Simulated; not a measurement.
## LiH (001) on SrIrO3(001): work function and capacitance

Wanted: Δφ, ε and EOT of LiH (001) on SrIrO3(001).

Method: plane-wave DFT, LDA, built-in PAW, in the first sound run; inputs show where later runs differ.

## Step 1: Set-up

The cell holds 15 atoms: 3 Sr, 9 O and 3 Ir. Its edges and angles: a = 4.080 Å, b = 4.080 Å, c = 27.622 Å, α = 90.0°, β = 90.0°, γ = 90.0°. Vacuum lies along c.

## Step 2: The bare metal

The metal alone, strained to the film's lattice, gives the work function from which the change is counted. The dipole correction removes the false field that a one-sided slab makes across the periodic vacuum, so each face gets a flat vacuum level of its own.

Contents of input.yaml:

```yaml
crystal:
  lattice:
    - [4.0800000039, 0.0, 0.0]
    - [0.0, 4.0800000039, 0.0]
    - [0.0, 0.0, 27.6224718662]
  atoms:
    - { symbol: Sr, position: [0.0, 0.0, 0.3258216732] }
    - { symbol: O, position: [0.5, 0.5, 0.3258216732] }
    - { symbol: Ir, position: [0.5, 0.5, 0.3954930039] }
    - { symbol: O, position: [0.0, 0.5, 0.3954930039] }
    - { symbol: O, position: [0.5, 0.0, 0.3954930039] }
    - { symbol: Sr, position: [0.0, 0.0, 0.4651643346] }
    - { symbol: O, position: [0.5, 0.5, 0.4651643346] }
    - { symbol: Ir, position: [0.5, 0.5, 0.5348356654] }
    - { symbol: O, position: [0.0, 0.5, 0.5348356654] }
    - { symbol: O, position: [0.5, 0.0, 0.5348356654] }
    - { symbol: Sr, position: [0.0, 0.0, 0.6045069961] }
    - { symbol: O, position: [0.5, 0.5, 0.6045069961] }
    - { symbol: Ir, position: [0.5, 0.5, 0.6741783268] }
    - { symbol: O, position: [0.0, 0.5, 0.6741783268] }
    - { symbol: O, position: [0.5, 0.0, 0.6741783268] }
kpoints:
  mp_grid: { grid: [8, 8, 1] }
hamiltonian:
  xc: lda
scf:
  occupations: { method: fermi_dirac, width: 0.1 }
  convergence: { dr2_threshold: 1.0e-09 }
efield:
  axis: 3
  dipole_correction: true
  ramp_position: 0.97
  ramp_width: 0.06
relax:
  f_tol: 0.005
  max_steps: 90
  constraints: [{ sites: [0, 1, 2, 3, 4] }]
output:
  write_potential: true
  write_density: true
  volumetric_format: npy
```

Launch:

```
$ dft run input.yaml --threads 4 --pin off --max-ram 12288MiB --backend cpu --events-out ev --progress --plain --runs-dir out
```

Numbers of over 12 decimals in the logs are rounded to 6 here.

Output:

```text
Engine: dft, aarch64-unknown-linux-gnu
Pseudopotentials: kind: paw
Pseudopotential: Sr, paw, valence charge 10, recommended cutoff 420 eV (normal), Sr.paw
Pseudopotential: O, paw, valence charge 6, recommended cutoff 420 eV (normal), O.paw
Pseudopotential: Ir, paw, valence charge 17, recommended cutoff 420 eV (normal), Ir.paw
Functional definition: SPW92
  exchange = slater_x
  correlation = pw_c
Crystal: 15 atoms, lattice volume = 459.815 Å³
Basis set: ecut = 420 eV, 8989 PW (Γ)
Bands: 83, of which v1, the nominal top of the filled ones, is band 68 counted from 1 (67 counted from 0)
Symmetry: 8 space group operations
Space group: P4mm (ITA 99), of the structure as read, at distance tolerance 7.7e-5 Å
k-points: 15 of 64
Non-local potential: Sr, projectors of the file, l = 0: 3, l = 1: 2, l = 2: 2
Non-local potential: O, projectors of the file, l = 0: 2, l = 1: 2, l = 2: 1
Non-local potential: Ir, projectors of the file, l = 0: 3, l = 1: 2, l = 2: 2, l = 3: 1
PAW form: soft (Blöchl's): semilocal exchange-correlation on the pseudo side does not see the compensation charge
PAW frozen core: Sr, regenerated for the run's functional, and the local potential with it (the file was generated under x = pbe(κ = 0.804, μ = 0.219515), c = pbe(β = 0.066725))
PAW frozen core: O, regenerated for the run's functional, and the local potential with it (the file was generated under x = pbe(κ = 0.804, μ = 0.219515), c = pbe(β = 0.066725))
PAW frozen core: Ir, regenerated for the run's functional, and the local potential with it (the file was generated under x = pbe(κ = 0.804, μ = 0.219515), c = pbe(β = 0.066725))
PAW one-centre angular grid: Sr, 110 points (default); XC on 64 Gauss nodes
PAW one-centre angular grid: O, 110 points (default); XC on 64 Gauss nodes
PAW one-centre angular grid: Ir, 590 points (default); XC on 64 Gauss nodes
Initial density: superposition of atomic densities (neutral atoms: chi_scale 0, normalization atom), corrected by the library's trained network
Initial wavefunctions: pseudopotential atomic-orbital guess
Functional: x = slater, c = lda
SCF iter   1: F=—  HF=-50318.136596 eV  |F-HF|=—  |Δ(HF+E_count)|=         —  Δρ=1.63e-2  dr2=6.06e0  ethr=1.77e-3  p=-0.291 e·Å  D=-1.15e-1 V/Å  ΔV_dip=3.17 eV  dr2_dipole=1.64e0  V_vac-E_F(+/−)=5.25/2.08 eV  ⟨swp⟩=10.0  Hψ=6790  notcnv=0  defer=36
efield: sawtooth ramp at fractional position 0.9700 (set: `efield.ramp_position`, or a place that a band, a saddle search or an elastic batch's reference lends), width 0.0600; the density the first Hamiltonian is built on has a dipole p = -0.291 e·Å; the dipole correction subtracts the counter field D = -1.15e-1 V/Å, which shifts the + side's vacuum level by +3.17 eV against the − side's; the planar-averaged density in the ramp window peaks in size at 1.7e-5 e/Å³
preconditioner: auto → LDOS  [metal: Δε(μ)=0.007 eV  Ē_g=11.643 eV  σ=0.100 eV  W_gap=0.02  n_scr=90 (ndim 8)  ℏωp=17.7 eV  f_vac=0.544  D(μ)=16.36/eV (n_scr^D=134)  β→1.0]
SCF iter   2: F=—  HF=-50317.942032 eV  |F-HF|=—  |Δ(HF+E_count)|=   1.95e-1  Δρ=6.04e-3  dr2=3.96e-1  ethr=1.77e-3  p=-0.335 e·Å  D=-1.32e-1 V/Å  ΔV_dip=3.64 eV  dr2_dipole=1.37e-1  V_vac-E_F(+/−)=5.54/1.91 eV  ⟨swp⟩=2.5  Hψ=1832  notcnv=0  defer=64
SCF iter   3: F=—  HF=-50317.936932 eV  |F-HF|=—  |Δ(HF+E_count)|=   5.10e-3  Δρ=4.78e-3  dr2=1.53e-1  ethr=2.93e-4  p=-0.343 e·Å  D=-1.35e-1 V/Å  ΔV_dip=3.72 eV  dr2_dipole=2.04e-3  V_vac-E_F(+/−)=5.54/1.82 eV  ⟨swp⟩=2.5  Hψ=1741  notcnv=0  defer=66
SCF iter   4: F=—  HF=-50317.925164 eV  |F-HF|=—  |Δ(HF+E_count)|=   1.18e-2  Δρ=2.47e-3  dr2=4.59e-2  ethr=1.13e-4  p=-0.350 e·Å  D=-1.38e-1 V/Å  ΔV_dip=3.80 eV  dr2_dipole=8.50e-3  V_vac-E_F(+/−)=5.59/1.79 eV  ⟨swp⟩=1.9  Hψ=1216  notcnv=0  defer=66
SCF iter   5: F=—  HF=-50317.921384 eV  |F-HF|=—  |Δ(HF+E_count)|=   3.78e-3  Δρ=1.41e-3  dr2=1.53e-2  ethr=3.40e-5  p=-0.350 e·Å  D=-1.38e-1 V/Å  ΔV_dip=3.80 eV  dr2_dipole=2.56e-6  V_vac-E_F(+/−)=5.58/1.77 eV  ⟨swp⟩=1.9  Hψ=1273  notcnv=0  defer=66
SCF iter   6: F=—  HF=-50317.919564 eV  |F-HF|=—  |Δ(HF+E_count)|=   1.82e-3  Δρ=7.10e-4  dr2=3.08e-3  ethr=1.13e-5  p=-0.350 e·Å  D=-1.38e-1 V/Å  ΔV_dip=3.81 eV  dr2_dipole=3.35e-6  V_vac-E_F(+/−)=5.58/1.77 eV  ⟨swp⟩=2.0  Hψ=1810  notcnv=0  defer=64
SCF iter   7: F=—  HF=-50317.919260 eV  |F-HF|=—  |Δ(HF+E_count)|=   3.04e-4  Δρ=2.96e-4  dr2=8.65e-4  ethr=2.28e-6  p=-0.348 e·Å  D=-1.37e-1 V/Å  ΔV_dip=3.78 eV  dr2_dipole=1.04e-4  V_vac-E_F(+/−)=5.57/1.78 eV  ⟨swp⟩=2.1  Hψ=1705  notcnv=0  defer=64
SCF iter   8: F=—  HF=-50317.919224 eV  |F-HF|=—  |Δ(HF+E_count)|=   3.63e-5  Δρ=1.57e-4  dr2=1.96e-4  ethr=6.41e-7  p=-0.346 e·Å  D=-1.36e-1 V/Å  ΔV_dip=3.76 eV  dr2_dipole=1.65e-5  V_vac-E_F(+/−)=5.56/1.81 eV  ⟨swp⟩=1.7  Hψ=1271  notcnv=0  defer=65
SCF iter   9: F=—  HF=-50317.919229 eV  |F-HF|=—  |Δ(HF+E_count)|=   5.16e-6  Δρ=7.59e-5  dr2=3.41e-5  ethr=1.45e-7  p=-0.345 e·Å  D=-1.36e-1 V/Å  ΔV_dip=3.75 eV  dr2_dipole=8.28e-9  V_vac-E_F(+/−)=5.56/1.81 eV  ⟨swp⟩=2.1  Hψ=1660  notcnv=0  defer=59
SCF iter  10: F=—  HF=-50317.919236 eV  |F-HF|=—  |Δ(HF+E_count)|=   7.31e-6  Δρ=3.97e-5  dr2=1.22e-5  ethr=2.53e-8  p=-0.345 e·Å  D=-1.36e-1 V/Å  ΔV_dip=3.75 eV  dr2_dipole=4.54e-8  V_vac-E_F(+/−)=5.56/1.81 eV  ⟨swp⟩=2.0  Hψ=1801  notcnv=0  defer=59
SCF iter  11: F=—  HF=-50317.919226 eV  |F-HF|=—  |Δ(HF+E_count)|=   9.62e-6  Δρ=1.86e-5  dr2=3.14e-6  ethr=9.02e-9  p=-0.345 e·Å  D=-1.36e-1 V/Å  ΔV_dip=3.75 eV  dr2_dipole=4.27e-7  V_vac-E_F(+/−)=5.56/1.81 eV  ⟨swp⟩=2.0  Hψ=1311  notcnv=0  defer=59
SCF iter  12: F=—  HF=-50317.920036 eV  |F-HF|=—  |Δ(HF+E_count)|=   8.09e-4  Δρ=8.27e-6  dr2=5.80e-7  ethr=2.33e-9  p=-0.345 e·Å  D=-1.36e-1 V/Å  ΔV_dip=3.75 eV  dr2_dipole=7.46e-8  V_vac-E_F(+/−)=5.56/1.81 eV  ⟨swp⟩=2.0  Hψ=1599  notcnv=0  defer=59
SCF iter  13: F=—  HF=-50317.920036 eV  |F-HF|=—  |Δ(HF+E_count)|=   2.80e-8  Δρ=2.59e-6  dr2=7.77e-8  ethr=4.30e-10  p=-0.345 e·Å  D=-1.36e-1 V/Å  ΔV_dip=3.75 eV  dr2_dipole=1.83e-9  V_vac-E_F(+/−)=5.56/1.81 eV  ⟨swp⟩=2.2  Hψ=1688  notcnv=0  defer=59
SCF iter  14: F=—  HF=-50317.920036 eV  |F-HF|=—  |Δ(HF+E_count)|=   4.95e-8  Δρ=1.47e-6  dr2=1.60e-8  ethr=5.76e-11  p=-0.345 e·Å  D=-1.36e-1 V/Å  ΔV_dip=3.75 eV  dr2_dipole=4.27e-10  V_vac-E_F(+/−)=5.56/1.81 eV  ⟨swp⟩=1.9  Hψ=1433  notcnv=0  defer=59
SCF iter  15: F=—  HF=-50317.920036 eV  |F-HF|=—  |Δ(HF+E_count)|=   4.52e-9  Δρ=9.00e-7  dr2=6.75e-9  ethr=1.18e-11  p=-0.345 e·Å  D=-1.36e-1 V/Å  ΔV_dip=3.75 eV  dr2_dipole=1.67e-10  V_vac-E_F(+/−)=5.56/1.81 eV  ⟨swp⟩=1.7  Hψ=1298  notcnv=0  defer=59
[...]
relax step   7: F+E_penalty+E_count = -50318.06048182 eV  Δ(F+E_penalty+E_count) = -1.245e-4 eV  max|allowed force component| = 1.635e-2 eV/Å  Δτ_max = 0.0058 Å  (12 SCF iters, accepted)
[...]
relax step   8: F+E_penalty+E_count = -50318.06050424 eV  Δ(F+E_penalty+E_count) = -2.242e-5 eV  max|allowed force component| = 7.661e-3 eV/Å  Δτ_max = 0.0042 Å  (10 SCF iters, accepted)
SCF iter   1: F=—  HF=-50318.059713 eV  |F-HF|=—  |Δ(HF+E_count)|=         —  Δρ=5.42e-5  dr2=1.40e-4  ethr=5.33e-7  p=-0.329 e·Å  D=-1.29e-1 V/Å  ΔV_dip=3.57 eV  dr2_dipole=5.18e-5  V_vac-E_F(+/−)=5.35/1.78 eV  ⟨swp⟩=1.0  Hψ=1560  notcnv=0  defer=57
efield: sawtooth ramp at fractional position 0.9700 (set: `efield.ramp_position`, or a place that a band, a saddle search or an elastic batch's reference lends), width 0.0600; the density the first Hamiltonian is built on has a dipole p = -0.329 e·Å; the dipole correction subtracts the counter field D = -1.29e-1 V/Å, which shifts the + side's vacuum level by +3.57 eV against the − side's; the planar-averaged density in the ramp window peaks in size at 4.4e-6 e/Å³
SCF iter   2: F=—  HF=-50318.059710 eV  |F-HF|=—  |Δ(HF+E_count)|=   3.07e-6  Δρ=1.66e-5  dr2=2.39e-6  ethr=1.03e-7  p=-0.329 e·Å  D=-1.29e-1 V/Å  ΔV_dip=3.57 eV  dr2_dipole=5.15e-7  V_vac-E_F(+/−)=5.35/1.78 eV  ⟨swp⟩=1.1  Hψ=1441  notcnv=0  defer=57
SCF iter   3: F=—  HF=-50318.060506 eV  |F-HF|=—  |Δ(HF+E_count)|=   7.96e-4  Δρ=1.11e-5  dr2=1.96e-6  ethr=1.77e-9  p=-0.329 e·Å  D=-1.29e-1 V/Å  ΔV_dip=3.57 eV  dr2_dipole=2.42e-7  V_vac-E_F(+/−)=5.35/1.78 eV  ⟨swp⟩=2.0  Hψ=1986  notcnv=0  defer=57
SCF iter   4: F=—  HF=-50318.060506 eV  |F-HF|=—  |Δ(HF+E_count)|=   7.18e-9  Δρ=7.01e-6  dr2=2.89e-7  ethr=1.45e-9  p=-0.329 e·Å  D=-1.29e-1 V/Å  ΔV_dip=3.57 eV  dr2_dipole=5.04e-9  V_vac-E_F(+/−)=5.35/1.78 eV  ⟨swp⟩=2.0  Hψ=1338  notcnv=0  defer=57
SCF iter   5: F=—  HF=-50318.060506 eV  |F-HF|=—  |Δ(HF+E_count)|=   5.00e-8  Δρ=4.68e-6  dr2=1.45e-7  ethr=2.14e-10  p=-0.329 e·Å  D=-1.29e-1 V/Å  ΔV_dip=3.57 eV  dr2_dipole=2.01e-10  V_vac-E_F(+/−)=5.35/1.78 eV  ⟨swp⟩=1.2  Hψ=1190  notcnv=0  defer=57
SCF iter   6: F=—  HF=-50318.060506 eV  |F-HF|=—  |Δ(HF+E_count)|=   1.61e-8  Δρ=1.77e-6  dr2=2.26e-8  ethr=1.07e-10  p=-0.329 e·Å  D=-1.29e-1 V/Å  ΔV_dip=3.57 eV  dr2_dipole=1.39e-9  V_vac-E_F(+/−)=5.35/1.78 eV  ⟨swp⟩=2.0  Hψ=1671  notcnv=0  defer=57
SCF iter   7: F=—  HF=-50318.060506 eV  |F-HF|=—  |Δ(HF+E_count)|=   4.48e-8  Δρ=6.64e-7  dr2=2.82e-9  ethr=1.67e-11  p=-0.329 e·Å  D=-1.29e-1 V/Å  ΔV_dip=3.57 eV  dr2_dipole=1.67e-11  V_vac-E_F(+/−)=5.35/1.78 eV  ⟨swp⟩=2.0  Hψ=1719  notcnv=0  defer=57
SCF iter   8: F=-50318.060506 eV  HF=-50318.060506 eV  |F-HF|=1.82e-10  |Δ(HF+E_count)|=   3.15e-9  Δρ=3.61e-7  dr2=9.37e-10  ethr=1.00e-12  p=-0.329 e·Å  D=-1.29e-1 V/Å  ΔV_dip=3.57 eV  dr2_dipole=1.00e-11  V_vac-E_F(+/−)=5.35/1.78 eV  ⟨swp⟩=8.9  Hψ=8137  notcnv=0
SCF 9 converged in 8 iterations: F = -50318.060506 eV  dr2 = 9.37e-10
relax step   9: F+E_penalty+E_count = -50318.06050562 eV  Δ(F+E_penalty+E_count) = -1.388e-6 eV  max|allowed force component| = 1.068e-3 eV/Å  Δτ_max = 0.0004 Å  (8 SCF iters, accepted)
NSCF: frozen V_eff on 15 k-points
the band table was solved once a step of the walk had ended and its energy, with any forces and stress, was formed, with the checks that follow a solve (7152 applications of the Hamiltonian). They found nothing against the state; the energy, forces and stress were not computed again (output.eigenvalues in the input reference)
WARN: The output density's exchange-correlation potential varies sharply where the density is thin. Do not read a vacuum level from v_tot or v_xc, or from such a field of the output density. On a cell that repeats whose density bears no net charge and no dipole along the vacuum's axis use v_es (v_loc + v_h of the components); under efield.dipole_correction with no amplitude use v_es + v_field, which holds any externa [...]
SCF converged after 8 iterations
Free energy (F): -50318.060506 eV
Harris-Foulkes:  -50318.060506 eV  (|F-HF|=1.82e-10)
Internal energy: -50317.559202 eV  (E = F + TS)
E sigma→0 (E₀):  -50317.809854 eV
Entropy (-TS):   -0.501303 eV (-33.420 meV/atom)
Fermi energy:    3.048176 eV
Dipole field:    D = -0.129339 V/Å  (p = -0.328663 e·Å, saw-weighted, corrected)
Work function:   Φ+ = 5.3543 eV   Φ− = 1.7816 eV
Levels:          The Fermi level and band energies are counted from a zero that moves with the ramp; work functions are not
--- Per-component energies (eV) ---
  E_band       = -2172.478220
  E_kinetic    = 4153.904698
  E_local      = -169744.535913  (includes V_loc(G=0)·N_el)
  E_nonlocal   = 1308.089871
  E_hartree    = 82742.858971
  E_xc         = -1954.732267
  E_vxc        = -2208.858924  (∫ρ·V_xc dr)
  E_paw        = -35971.859773  (= ΣΔE_a)
  E_vpaw       = -1171.036370  (= ΣTr[D̂ρ^β])
  E_aug_tail   = 0.022445  (compensation charges beyond the density's cutoff)
  E_efield     = 0.021255  (sawtooth field / dipole correction)
  E_vefield    = 4.217751  (∫n·V_field dr)
  E_ewald      = 69145.682005
  E_core_change = 2.989506  (= ΣΔE_core)
  E_smearing   = -0.501303  (= −TS)
  E_closure    = -0.000000  (closes the sum)
  Σ components = -50318.060506   (vs F -50318.060506, Δ=0.00e0)
--- Forces (eV/Å), atoms counted from 1 ---
  atom   1  Sr     0.00000000    -0.00000000     2.22527949
  atom   2  O     -0.00000000     0.00000000    -1.07838211
  atom   3  Ir    -0.00000000     0.00000000    -0.14439083
  atom   4  O     -0.00000000     0.00000000    -0.50101975
  atom   5  O     -0.00000000     0.00000000    -0.50101975
  atom   6  Sr    -0.00000000     0.00000000    -0.00000782
  atom   7  O      0.00000000    -0.00000000     0.00001238
  atom   8  Ir    -0.00000000    -0.00000000    -0.00106755
  atom   9  O     -0.00000000     0.00000000     0.00004070
  atom  10  O      0.00000000     0.00000000     0.00004070
  atom  11  Sr     0.00000000     0.00000000     0.00004265
  atom  12  O      0.00000000    -0.00000000     0.00098299
  atom  13  Ir     0.00000000    -0.00000000     0.00000792
  atom  14  O     -0.00000000    -0.00000000    -0.00010825
  atom  15  O      0.00000000    -0.00000000    -0.00010825
  max |Σ_I F_I| component: 3.03e-4 eV/Å
--- Band table (eV; the first three rows and the last of 15) ---
  k-point 0: bands = [... 64 lower, 0.7763, 2.0529, 2.0529, 2.4191, 2.4477, 2.6491, 2.7577, 3.0339, ... 11 higher]
  k-point 1: bands = [... 64 lower, 1.2181, 2.0006, 2.0436, 2.6440, 2.9013, 2.9744, 3.0260, 3.0748, ... 11 higher]
  k-point 2: bands = [... 64 lower, 2.0267, 2.0776, 2.2303, 2.6835, 2.9900, 3.0091, 3.2736, 3.4153, ... 11 higher]
  k-point 14: bands = [... 64 lower, 3.2064, 3.3962, 3.4204, 3.5577, 3.5577, 3.6687, 6.1453, 6.1453, ... 11 higher]
--- Relaxed structure (9 steps of the walk, 9 accepted, 0 SCFs on fresh bases) ---
  F+E_penalty+E_count = -50318.06050562 eV   max|allowed force component| = 1.068e-3 eV/Å
  atoms:
    - { symbol: Sr, position: [0.0, 0.0, 0.3258216732] }
    - { symbol: O, position: [0.500000, 0.500000, 0.3258216732] }
    - { symbol: Ir, position: [0.500000, 0.500000, 0.395493] }
    - { symbol: O, position: [0.0, 0.500000, 0.395493] }
    - { symbol: O, position: [0.500000, 0.0, 0.395493] }
    - { symbol: Sr, position: [2.34204383268959e-18, 0, 0.466945] }
    - { symbol: O, position: [0.500000, 0.500000, 0.464372] }
    - { symbol: Ir, position: [0.500000, 0.500000, 0.532549] }
    - { symbol: O, position: [-8.244877104166544e-18, 0.500000, 0.528568] }
    - { symbol: O, position: [0.500000, 0, 0.528568] }
    - { symbol: Sr, position: [9.101203752157516e-18, 0, 0.611426] }
    - { symbol: O, position: [0.500000, 0.500000, 0.600593] }
    - { symbol: Ir, position: [0.500000, 0.500000, 0.670939] }
    - { symbol: O, position: [-8.719112086980007e-18, 0.500000, 0.667550] }
    - { symbol: O, position: [0.500000, 0, 0.667550] }
```

The job ended after 2.8 min (4 threads of Arm Neoverse V1, shared host; peak memory 1.2 GiB).

This run has no spin polarisation although its electron count is odd.

Step by step:

```csv
step,energy less that of the first step (eV),largest force component (eV/Å)
1,0.0000,0.5961
2,-0.0930,0.2236
3,-0.1138,0.3312
4,-0.1303,0.1443
5,-0.1382,0.0844
6,-0.1403,0.0275
7,-0.1404,0.0163
8,-0.1405,0.0077
9,-0.1405,0.0011
```

The run keeps the 8 symmetry operations that it works with, so distortions that break them were not tested.

The atoms that moved most (Å):

| atom | dx | dy | dz | length |
| --- | --- | --- | --- | --- |
| Sr11 | 0.000 | 0.000 | 0.191 | 0.191 |
| O14 | 0.000 | 0.000 | -0.183 | 0.183 |
| O15 | 0.000 | 0.000 | -0.183 | 0.183 |
| O9 | 0.000 | 0.000 | -0.173 | 0.173 |
| O10 | 0.000 | 0.000 | -0.173 | 0.173 |
| O12 | 0.000 | 0.000 | -0.108 | 0.108 |
| Ir13 | 0.000 | 0.000 | -0.089 | 0.089 |
| Ir8 | 0.000 | 0.000 | -0.063 | 0.063 |

Numbers from this step:

* energy at zero smearing: -50317.8099 eV
* work function, upper face: 5.354 eV
* work function, lower face: 1.782 eV
* dipole along the normal: -0.3287 e·Å
* step between the vacuum levels: 3.573 eV

Running mean over 3.849 and then 2.04 Å of the planar mean; the ramp of the sawtooth is left out. Table of electron's electrostatic potential energy less the Fermi level by z:

z (Å), electron's electrostatic potential energy less the Fermi level (eV) and a bar from the least value:
```
        4       1.77 ######################
        5       1.72 ######################
        6       1.28 #####################
        7      -0.71 ################
        8      -3.23 ###########
        9      -5.69 #####
       10      -7.52 #
       11      -7.79 
       12      -7.93 
       13      -7.98 
       14      -7.65 #
       15      -7.46 #
       16      -7.61 #
       17      -7.57 #
       18      -6.28 ####
       19      -3.23 ###########
       20       0.66 ###################
       21       3.83 ###########################
       22       5.23 ##############################
       23       5.35 ##############################
       24       5.35 ##############################
```

The relaxation took 9 steps and lowered the energy by 0.14 eV; the largest force on the free atoms ends at 0.0011 eV/Å.

The work function of the upper face is 5.35 eV.

(Continued in part 2 of 7.)

[Logs are printed without paths, hosts, clocks, repeated set-up lines and the standing remarks that a program may print on its own settings, such as how far it seeks lower states.]

[Hosts, paths, dates, database ids (printed as entryN), source tags and the programs' standing remarks are cut or masked in the printed files.]

[Maps of the electrostatic potential energy from the program leave out the sawtooth potential of an applied field or a dipole correction, so their vacuum need not be flat; planar profiles and work functions include it.]
